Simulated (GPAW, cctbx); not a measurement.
# HCl: what bonding does to one electron reflection, worked out

HCl, Fm-3m (no. 225), a = 4.5274 Å, b = 4.5274 Å, c = 4.5274 Å, α = 90.00°, β = 90.00°, γ = 90.00°.

| atom | mult. | x | y | z |
| --- | --- | --- | --- | --- |
| Cl1 | 4 | 1/2 | 0 | 0 |
| H1 | 4 | 0 | 0 | 0 |

The structure was built from the rock-salt structure type, with a starting volume within about 10 % of a database entry's, and then relaxed; it need not be the stable form.

A DFT run (GPAW, PBE, 550 eV, 7×7×7 k-points, Fermi–Dirac width 0.05 eV) gives the static X-ray structure factor of 111 as 47.763 e for the conventional cell; superposed free atoms give 47.235 e. **Problem.** Find the Fourier component V of the crystal potential and the two-beam extinction distance at 120 kV in both cases, then the holographic phase shift per nanometre.

## Step 1: Geometry

The cell volume is Ω = 92.80 Å³ and d(111) = 2.6139 Å, so g = 1/d = 0.3826 Å⁻¹.

## Step 2: The nuclei

Electrons feel nuclei as well as electrons, so the nuclear charges are summed with the same phases.

Phase sums Σ exp(2πi h·x), turned so that the total is real and positive: Cl +4.000, H -4.000. Then F_Z = 17 × (+4.000) + 1 × (-4.000) = 64.00 e. The electron term has the same sign for this reflection.

## Step 3: Mott–Bethe

Poisson's equation, term by term, gives V = (e/4πε₀)(F_Z − F)/(πΩg²), with e/4πε₀ = 14.3996 V Å.

The prefactor is 14.3996 × 2.6139²/(π × 92.80) = 0.33748 V per electron. Free atoms: (64.00 − 47.235) × 0.33748 = 5.658 V. Crystal: (64.00 − 47.763) × 0.33748 = 5.480 V. F changes by +1.12 % and V by -3.1 %: the same 0.53 e is measured against F_Z − F = 16.8 e in place of F = 47.2 e.

## Step 4: Extinction distance

In the two-beam case ξ = 1/(λU) with U = 2γm₀eV/h², that is ξ = 150.41 V Å²/(γλV).

At 120 kV, λ = 0.03349 Å and γ = 1.2348. Free atoms: ξ = 643 Å. Crystal: ξ = 664 Å. The thickness fringes go as sin²(πt/ξ), so the two patterns slip by a quarter of a period when t|1/ξ₁ − 1/ξ₀| = 1/4, at t ≈ 510 nm. Thermal motion, absorption and many-beam coupling, left out here, change a real pattern.

## Step 5: Phase shift

A slab run (normal [001], unrelaxed) gives a mean inner potential of 11.38 V; free atoms give 11.43 V. The phase shift is φ = C_E V₀ t, with C_E = (2π/λE)(E + m₀c²)/(E + 2m₀c²).

C_E = 8.638 × 10⁻³ rad/(V nm). The shift is 0.0983 rad/nm in the crystal and 0.0987 rad/nm for free atoms. A sample 50 nm thick gives φ = 4.92 rad; read with the free-atom value it would seem 49.8 nm thick.

## Step 6: Answer

V(111) is 5.48 V against 5.66 V, and ξ is 664 against 643 Å. The phase shift is 0.098 rad/nm, and free atoms would misjudge a thickness by -0 %. Limits: static atoms, two beams.

Measured cost of this study's runs, whether or not they are used above (HCl), on shared hosts:

| program | run | level | atoms | k-mesh | cutoff | hardware | wall time |
| --- | --- | --- | --- | --- | --- | --- | --- |
| GPAW | relaxation | PBE | 2 | 5×5×5 | 670 eV | 4 MPI ranks of Arm Neoverse V1 | 11 s |
| GPAW | SCF and density | PBE | 2 | 7×7×7 | 550 eV | 4 MPI ranks of Arm Neoverse V1 | 3.8 s |
| cctbx | structure factors | – | – | – | – | 1 thread of Arm Neoverse V1 | 0.26 s |
| GPAW | slab of the crystal | PBE | – | 4×4×1 | 550 eV | 4 MPI ranks of Arm Neoverse V1 | 23 s |

Each time is that of one step. Some steps read the files of earlier runs, which need not all be listed here.
